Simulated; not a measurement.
# Simulated STM of Ni monolayer on Zr(0001), started ferromagnetic, part 2 of 3

Wanted: filled- and empty-state images of Ni monolayer on Zr(0001), started ferromagnetic.

Plane-wave DFT, PBE, built-in PAW (the session's first sound run).

So far, work function, upper face (eV): step 2 (relaxing the slab) 4.17.

**3. Images and spectra**

This step: plane-wave DFT, PBE, built-in PAW; Tersoff-Hamann images.

In the Tersoff-Hamann model the current follows the density of the states between the Fermi level and the bias, at the tip's place. That density is a faint tail, so the mesh is dense, empty bands are added and converged tightly, and narrow windows give the spectrum.

The input, input.yaml:

```yaml
crystal:
  lattice:
    - [6.46, 0.0, 0.0]
    - [1.615, 2.7972620542, 0.0]
    - [0.0, 0.0, 26.8409259029]
  atoms:
    - { symbol: Zr, position: [0.0, 0.0, 0.3166805806] }
    - { symbol: Zr, position: [0.5, 0.0, 0.3166805806] }
    - { symbol: Zr, position: [0.33333333, 0.66666667, 0.412530292] }
    - { symbol: Zr, position: [0.83333333, 0.66666667, 0.412530292] }
    - { symbol: Zr, position: [2.6e-09, -2.6e-09, 0.5105292599] }
    - { symbol: Zr, position: [0.5000000026, -2.6e-09, 0.5105292599] }
    - { symbol: Zr, position: [0.3333333437, 0.6666666563, 0.6091261838] }
    - { symbol: Zr, position: [0.8333333437, 0.6666666563, 0.6091261838] }
    - { symbol: Ni, position: [1.37e-08, -1.37e-08, 0.6738663943], spin: 3.0 }
    - { symbol: Ni, position: [0.5000000137, -1.37e-08, 0.6738663943], spin: 3.0 }
magnetization:
  spin_polarized: true
kpoints:
  mp_grid: { grid: [12, 24, 1] }
hamiltonian:
  xc: pbe
scf:
  occupations: { method: fermi_dirac, width: 0.05 }
  convergence: { dr2_threshold: 1.0e-09 }
  n_extra_bands: 22
efield:
  axis: 3
  dipole_correction: true
  ramp_position: 0.97
  ramp_width: 0.06
output:
  band_densities:
    - { e_range: [-0.05, 0] }
    - { e_range: [-0.4, 0] }
    - { e_range: [-1.2, 0] }
    - { e_range: [0, 0.05] }
    - { e_range: [0, 0.4] }
    - { e_range: [0, 1.2] }
    - { e_range: [-2.0, -1.8] }
    - { e_range: [-1.8, -1.6] }
    - { e_range: [-1.6, -1.4] }
    - { e_range: [-1.4, -1.2] }
    - { e_range: [-1.2, -1.0] }
    - { e_range: [-1.0, -0.8] }
    - { e_range: [-0.8, -0.6] }
    - { e_range: [-0.6, -0.4] }
    - { e_range: [-0.4, -0.2] }
    - { e_range: [-0.2, 0.0] }
    - { e_range: [0.0, 0.2] }
    - { e_range: [0.2, 0.4] }
    - { e_range: [0.4, 0.6] }
    - { e_range: [0.6, 0.8] }
    - { e_range: [0.8, 1.0] }
    - { e_range: [1.0, 1.2] }
    - { e_range: [1.2, 1.4] }
    - { e_range: [1.4, 1.6] }
    - { e_range: [1.6, 1.8] }
    - { e_range: [1.8, 2.0] }
  band_residual_tolerance: 0.0001
  dos: { projected: true, e_range: [-5, 4] }
  write_potential: true
  write_density: true
  volumetric_format: npy
```

On the command line:

```bash
$ dft run input.yaml --threads 4 --pin off --max-ram 6144MiB --backend cpu --events-out ev --progress --plain --runs-dir out
```

Numbers of over 12 decimals in the logs are rounded to 6 here.

What it wrote:

```text
[...]
Crystal: 10 atoms, lattice volume = 485.024 Å³
Basis set: ecut = 420 eV, 9537 PW (Γ)
Bands: 88, of which v1, the nominal top of the filled ones, is band 66 counted from 1 (65 counted from 0)
Symmetry: 4 space group operations
k-points: 85 of 288 (time reversal used)
[...]
Starting moments: Σ|m| = 6 μB on 2 of 10 sites
[...]
SCF iter   1: F=—  HF=-45149.690364 eV  |F-HF|=—  |Δ(HF+E_count)|=         —  Δρ=4.82e-2 (↑4.32e-2 ↓4.82e-2)  dr2=9.71e1  dr2_m=8.13e0  M=0.846 μB ∫|m|=1.399 μB  β_m=0.38  ethr=3.10e-3  p=0.000 e·Å  D=6.25e-8 V/Å  ΔV_dip=-0.00 eV  dr2_dipole=1.87e1  V_vac-E_F(+/−)=7.48/7.48 eV  ⟨swp⟩=8.8  Hψ=68295  notcnv=0  defer=16
[...]
SCF iter  24: F=-45146.483180 eV  HF=-45146.483180 eV  |F-HF|=4.15e-10  |Δ(HF+E_count)|=   4.84e-9  Δρ=1.83e-7 (↑1.45e-7 ↓1.83e-7)  dr2=5.49e-10  dr2_m=9.98e-11  M=-0.000 μB ∫|m|=0.000 μB  ethr=1.00e-12  p=0.006 e·Å  D=2.29e-3 V/Å  ΔV_dip=-0.06 eV  dr2_dipole=2.06e-10  V_vac-E_F(+/−)=4.18/4.24 eV  ⟨swp⟩=16.3  Hψ=82931  notcnv=0
SCF 1 converged in 24 iterations: F = -45146.483180 eV  dr2 = 5.49e-10
[...]
solved again in the potential of the output density, not every published eigenvalue holds within its bar: in spin ↑, 1923 eigenvalues moved, the lowest at band 0; the one that moved furthest (k=68, band 1), published at -98.863 eV, moved by -0.00018 eV, against a bar of 0.00012 eV; in spin ↓, 1926 eigenvalues moved, the lowest at band 0; the one that moved furthest (k=68, band 1), published at -98.863 eV, moved by -0 [...]
WARN: The input density's exchange-correlation potential varies sharply where the density is thin. Do not read a vacuum level from v_tot or v_xc, or from such a field of the output density. On a cell that repeats whose density bears no net charge and no dipole along the vacuum's axis use v_es (v_loc + v_h of the components); under efield.dipole_correction with no amplitude use v_es + v_field, which holds any external [...]
NSCF: frozen V_eff on 57 k-points
efield: sawtooth ramp at fractional position 0.9700 (kept from the solve that this one continues, or follows in the run), width 0.0600; the density the first Hamiltonian is built on has a dipole p = 0.006 e·Å; the dipole correction subtracts the counter field D = 2.29e-3 V/Å, which shifts the + side's vacuum level by -0.06 eV against the − side's; the planar-averaged density in the ramp window peaks in size at 5.7e-6 e/Å³
SCF converged after 24 iterations
Magnetization: -0.0002 μB (65.9999 up, 66.0001 down)
Absolute magnetization: 0.0003 μB (∫|ρ↑−ρ↓|, with the PAW one-centre terms)
[...]
Per-site moments (μB) at R_I (Å): [(-1.97206370308497e-5, 1.310711), (-1.972063703101196e-5, 1.310711), (1.7315262083759186e-6, 1.310711), (1.7315262084804037e-6, 1.310711), (-1.1110022740069175e-5, 1.330052), (-1.1110022740144454e-5, 1.330052), (-1.053825418390171e-5, 1.051445), (-1.0538254183853971e-5, 1.051445), (-3.091038767606737e-5, 1.051445), (-3.091038767625568e-5, 1.051445)]
Free energy (F): -45146.483180 eV
[...]
Internal energy: -45146.355277 eV  (E = F + TS)
E sigma→0 (E₀):  -45146.419229 eV
Entropy (-TS):   -0.127903 eV (-12.790 meV/atom)
Fermi energy:    3.845072 eV
Dipole field:    D = 0.002305 V/Å  (p = 0.006179 e·Å, saw-weighted, corrected)
Work function:   Φ+ = 4.1752 eV   Φ− = 4.2371 eV
[...]
--- Band table (eV; the first three rows and the last of 170) ---
  k-point 0 ↑: bands = [... 62 lower, 3.6191, 3.7776, 4.2467, 4.3415, 4.4605, 4.7108, 4.7233, 4.7233, ... 18 higher]
  k-point 1 ↑: bands = [... 62 lower, 3.6432, 3.7666, 4.2215, 4.3140, 4.4012, 4.6265, 4.7183, 4.7634, ... 18 higher]
  k-point 2 ↑: bands = [... 62 lower, 3.6988, 3.7188, 4.1493, 4.2290, 4.2475, 4.4499, 4.6316, 4.6556, ... 18 higher]
  k-point 84 ↓: bands = [... 62 lower, 3.4195, 3.4195, 3.4780, 3.4780, 3.7480, 3.7480, 4.1280, 4.1280, ... 18 higher]
--- Band densities, each state counted as filled ---
  window                                       electrons  max residual (eV)  cut levels
  e_range: [-0.05, 0]                0.541667 + 0.541667             2.1e-6           0
  e_range: [-0.4, 0]                 2.666667 + 2.666667             2.3e-6           0
  e_range: [-1.2, 0]                 9.406250 + 9.406250             2.3e-6           0
  e_range: [0, 0.05]                 0.270833 + 0.270833             2.8e-6           0
  e_range: [0, 0.4]                  2.694444 + 2.694444             9.8e-6           0
  e_range: [0, 1.2]                  8.496528 + 8.496528             4.2e-5           0
  e_range: [-2, -1.8]                1.559028 + 1.559028             1.8e-6           0
  e_range: [-1.8, -1.6]              2.284722 + 2.284722             1.7e-6           0
  e_range: [-1.6, -1.4]              2.500000 + 2.500000             2.4e-6           0
  e_range: [-1.4, -1.2]              1.576389 + 1.576389             2.5e-6           0
  e_range: [-1.2, -1]                1.788194 + 1.788194             2.1e-6           0
  e_range: [-1, -0.8]                1.958333 + 1.958333             2.0e-6           0
  e_range: [-0.8, -0.6]              1.902778 + 1.902778             2.1e-6           0
  e_range: [-0.6, -0.4]              1.090278 + 1.090278             2.0e-6           0
  e_range: [-0.4, -0.2]              0.850694 + 0.850694             2.2e-6           0
  e_range: [-0.2, 0]                 1.815972 + 1.815972             2.3e-6           0
  e_range: [0, 0.2]                  1.159722 + 1.159722             4.7e-6           0
  e_range: [0.2, 0.4]                1.534722 + 1.534722             9.8e-6           0
  e_range: [0.4, 0.6]                1.222222 + 1.222222             4.2e-5           0
  e_range: [0.6, 0.8]                1.357639 + 1.357639             3.6e-5           0
  e_range: [0.8, 1]                  2.024306 + 2.024306             3.3e-5           0
  e_range: [1, 1.2]                  1.197917 + 1.197917             2.7e-5           0
  e_range: [1.2, 1.4]                1.517361 + 1.517361             2.6e-5           0
  e_range: [1.4, 1.6]                1.309028 + 1.309028             2.3e-5           0
  e_range: [1.6, 1.8]                1.406250 + 1.406250             2.6e-5           0
  e_range: [1.8, 2]                  1.194444 + 1.194444             1.5e-5           0
```

The job ended after 6.9 min (4 threads of Intel Xeon Platinum 8488C (Sapphire Rapids), shared host; peak memory 4.6 GiB; 27 min of CPU time).

In the SCF lines HF is the Harris–Foulkes energy and dr2 the Hartree energy of the density residual, in eV; the loop may stop once dr2 is under the threshold and the program's other checks hold. Hψ counts applications of the Hamiltonian.

Numbers from this step:

| Property | Result |
| --- | --- |
| energy at zero smearing | -45146.4192 eV |
| work function, upper face | 4.175 eV |
| work function, lower face | 4.237 eV |
| dipole along the normal | 0.006179 e·Å |
| decay constant at -0.05 V | 1.144 Å⁻¹ |
| decay constant at -0.4 V | 1.178 Å⁻¹ |
| decay constant at -1.2 V | 1.147 Å⁻¹ |
| decay constant at +0.05 V | 1.138 Å⁻¹ |
| decay constant at +0.4 V | 1.040 Å⁻¹ |
| decay constant at +1.2 V | 1.003 Å⁻¹ |
| step between the vacuum levels | -0.06188 eV |

Tip height over the top atom over a1 and a2. Constant current at the density 7.787e-07 e/Å^3, sample bias +0.05 V, tip polarisation 0.4 along the up spin.

Ten even steps from '_' (4.486 Å) to '@' (4.522 Å):
```
@@@@%%**--....::==**%%@@@@%%**==::....--**%%@@
@@@@%%**==::....--++%%@@@@%%**==::....--++##@@
%%@@%%**==::....::==##%%@@%%**==::....::==**%%
%%%%%%**==::____..--**##%%%%**==::..__..--++##
######**==::____..--==**####**==::..____::==**
******++==::______::==++******==::..____..--++
==++**++--::______..--==++**++==::..____..::==
--==++==--::________::--==++==--::..______..--
----==----::________..::--====--::..______..::
::------::....______..::::------::..______....
..::::::::....______....::::::::....______....
..............................................
..............................................
::............::::::::::............::::::::::
--::........::----------::..........::--------
--::........::--========--::......::--========
==--::......::--==++++++==::......::--==++++++
**==--......::==++******==--::....::--++******
##++--::....::==++######**==::....::--++**####
%%**==--....::==**##%%%%##++--....::--++##%%%%
%%##++--::..::==**%%@@@@%%**==::....--++##%%@@
@@%%**==::..::--++%%@@@@%%##==--....--++##@@@@
@@@@##==--....--++##@@@@@@##++--....--==##@@@@
@@@@##++--....--==##@@@@@@%%**--::..::==**%%@@
```
Columns: a1 from 0 to 0.978; rows upwards: a2 from 0 to 0.958.

Tip height over the top atom over a1 and a2. Constant current at the density 9.496e-05 e/Å^3, sample bias -0.4 V, tip polarisation 0.4 along the up spin.

Ten even steps from '_' (2.94 Å) to '@' (3.08 Å):
```
@@@@%%**==::..::==**%%@@@@%%**==::..::==**%%@@
@@@@%%**==::..::--**%%@@@@%%##==::....--++##@@
%%@@%%**==::....--++##%%@@%%##==::....::==**%%
%%%%%%**==::..__::==**##%%%%##++::..__..--++##
######**==::____..--++**####**==::..__..::==**
**####**==::______::==++####**==::..____..--++
++****++==::______..--==****++==::..____..::==
==++++++--::________::--++++++==::..______::--
--======--::..______..--======--::..______..::
::--------::..______..::--------::..______..::
::::----::::....____..::::------::....____....
::::::::::::............::::::::::............
::::::::::::::::::::::::::::::::::::::::::::::
::::::::::::::::----::::::::::::::::::::----::
--::::....::::----==----::::::..::::----====--
==--::::..::::--==++====--::::..::::--====++==
++==--::..::--==++++**++==--::..::::--++++**++
**++--::::::--==++******++==::::::::==++******
##**==--::::--==**######**==--::::::==++######
%%##++--::::--==**##%%%%##++==::::::==++##%%%%
%%##**==::::::==**%%@@@@%%**==--::::==++##%%@@
@@%%**==--::::==**%%@@@@%%##++--::::--++##@@@@
@@@@##++--::::--++##@@@@@@##++--::::--++##@@@@
@@@@##++--::::--++##@@@@@@%%**==::::::==**%%@@
```
Columns: a1 from 0 to 0.978; rows upwards: a2 from 0 to 0.958.

Tip height over the top atom over a1 and a2. Constant current at the density 2.828e-06 e/Å^3, sample bias -0.4 V, tip polarisation 0.4 along the up spin.

Ten even steps from '_' (4.485 Å) to '@' (4.516 Å):
```
@@@@%%**==::::--++##@@@@@@@@##++--::::==**%%@@
@@@@%%**==::..::==**%%@@@@@@##++--::::--++##@@
@@@@%%**==::....--++##@@@@%%##++--....::==##%%
%%@@%%**==::..__::==**%%@@%%##++::..__..--**##
##%%%%**==::____..--++##%%%%##++::..____::==##
**####**==::______::==**####**++::..____..--++
++**##**==::______..--++**##**++--..____..::==
==****++==::________::==++****==--..______::==
==++++++==::..______::--++++++==--..______..--
--==++++==::..______..--==++++==--..______..::
--========--::..____..::--======--::..____..::
::--======--::........::--======--::........::
------==------::::::::::----====----::::::::::
----------------------------------------------
==------------============----------==========
======------====++++++======------======++++++
++++====--====++++****++++====----==++++******
**++++==--====++**####****++==----==++****####
##**++==----==++**##%%####++====--==++**##%%%%
%%##**====--==++##%%%%%%##**++==--==++**%%%%%%
@@%%**++==--==++##%%@@@@%%##++==--==++**%%@@@@
@@@@##++==----++**%%@@@@@@##**==----==**%%@@@@
@@@@%%**==----==**%%@@@@@@%%**==----==**##@@@@
@@@@%%**==--::==++##@@@@@@%%**==--::--++##@@@@
```
Columns: a1 from 0 to 0.978; rows upwards: a2 from 0 to 0.958.

Tip height over the top atom over a1 and a2. Constant current at the density 9.566e-06 e/Å^3, sample bias -1.2 V, tip polarisation 0.4 along the up spin.

Ten even steps from '_' (4.488 Å) to '@' (4.512 Å):
```
@@@@%%**==--::--++##%%@@@@%%##++--::--==**%%@@
@@@@%%**==::::::==**%%@@@@%%##++--::::--++##@@
@@@@%%##==::..::--++##%%@@%%##++--::::::++##%%
%%%%%%**++::....::==**%%%%%%##++--....::==**##
##%%##**++::..__..--++##%%%%##++--..__..::++##
**####**==::..____::==**######++--..____::==**
++####**==::..____..--++**##**++--..____..--++
++****++==::..____..::==++****++--..______::==
==++++++==::..______::==++++++++--::______::--
--++++++==--::______::--==++++==--::..____..::
--==++++==--::..__..::--==++++==--::..__....::
--========--::::....::::--======--::::....::::
----======----::::::::----========--::::::::--
--==========--------------========------------
==============================================
++============++++++++++++==========++++++++++
++++++======++++++****++++++========++++******
****++======++++**######**++========++**######
##**++++====++++##########**++======++**######
%%##**++======++##%%%%%%##**++======++**##%%%%
@@%%##++======++##%%@@@@%%##++======++**%%@@@@
@@%%##++==--==++##%%@@@@@@##**==--==++**%%@@@@
@@@@##**==----++**%%@@@@@@%%**++----==**##@@@@
@@@@%%**==----==++##@@@@@@%%##++------++##@@@@
```
Columns: a1 from 0 to 0.978; rows upwards: a2 from 0 to 0.958.

Density over a1 and a2. Constant height 4.5 Å over the top atom, sample bias -0.4 V, tip polarisation 0.4 along the up spin.

Ten even steps from '0' (2.73 × 1e-6 e/Å³) to '9' (2.94 × 1e-6 e/Å³):
```
99864223468998643224689
99864212468998743223579
99864211357898752112468
88864211246788752111357
78764200135787652101246
67764200024677642100135
56654200013566642100124
45654200012456543100023
35554210002345543100013
34544210001344443100012
23444321001234443210012
23443321111233443211112
23333322222233333322222
33333333323333333333233
33333333333333333333333
44333344454444333444454
55433345555554333445565
65443345666655433456666
76543345677765433456777
87643345678876543456788
98653345689987543346789
98754334689997543346799
99754334689998643345799
99864323579998643235789
```
Columns: a1 from 0 to 0.978; rows upwards: a2 from 0 to 0.958.

(Continued in part 3 of 3.)

[Logs are printed without paths, hosts, clocks, repeated set-up lines and the standing remarks that a program may print on its own settings, such as how far it seeks lower states.]

[Hosts, paths, dates, database ids (printed as entryN), source tags and the programs' standing remarks are cut or masked in the printed files.]
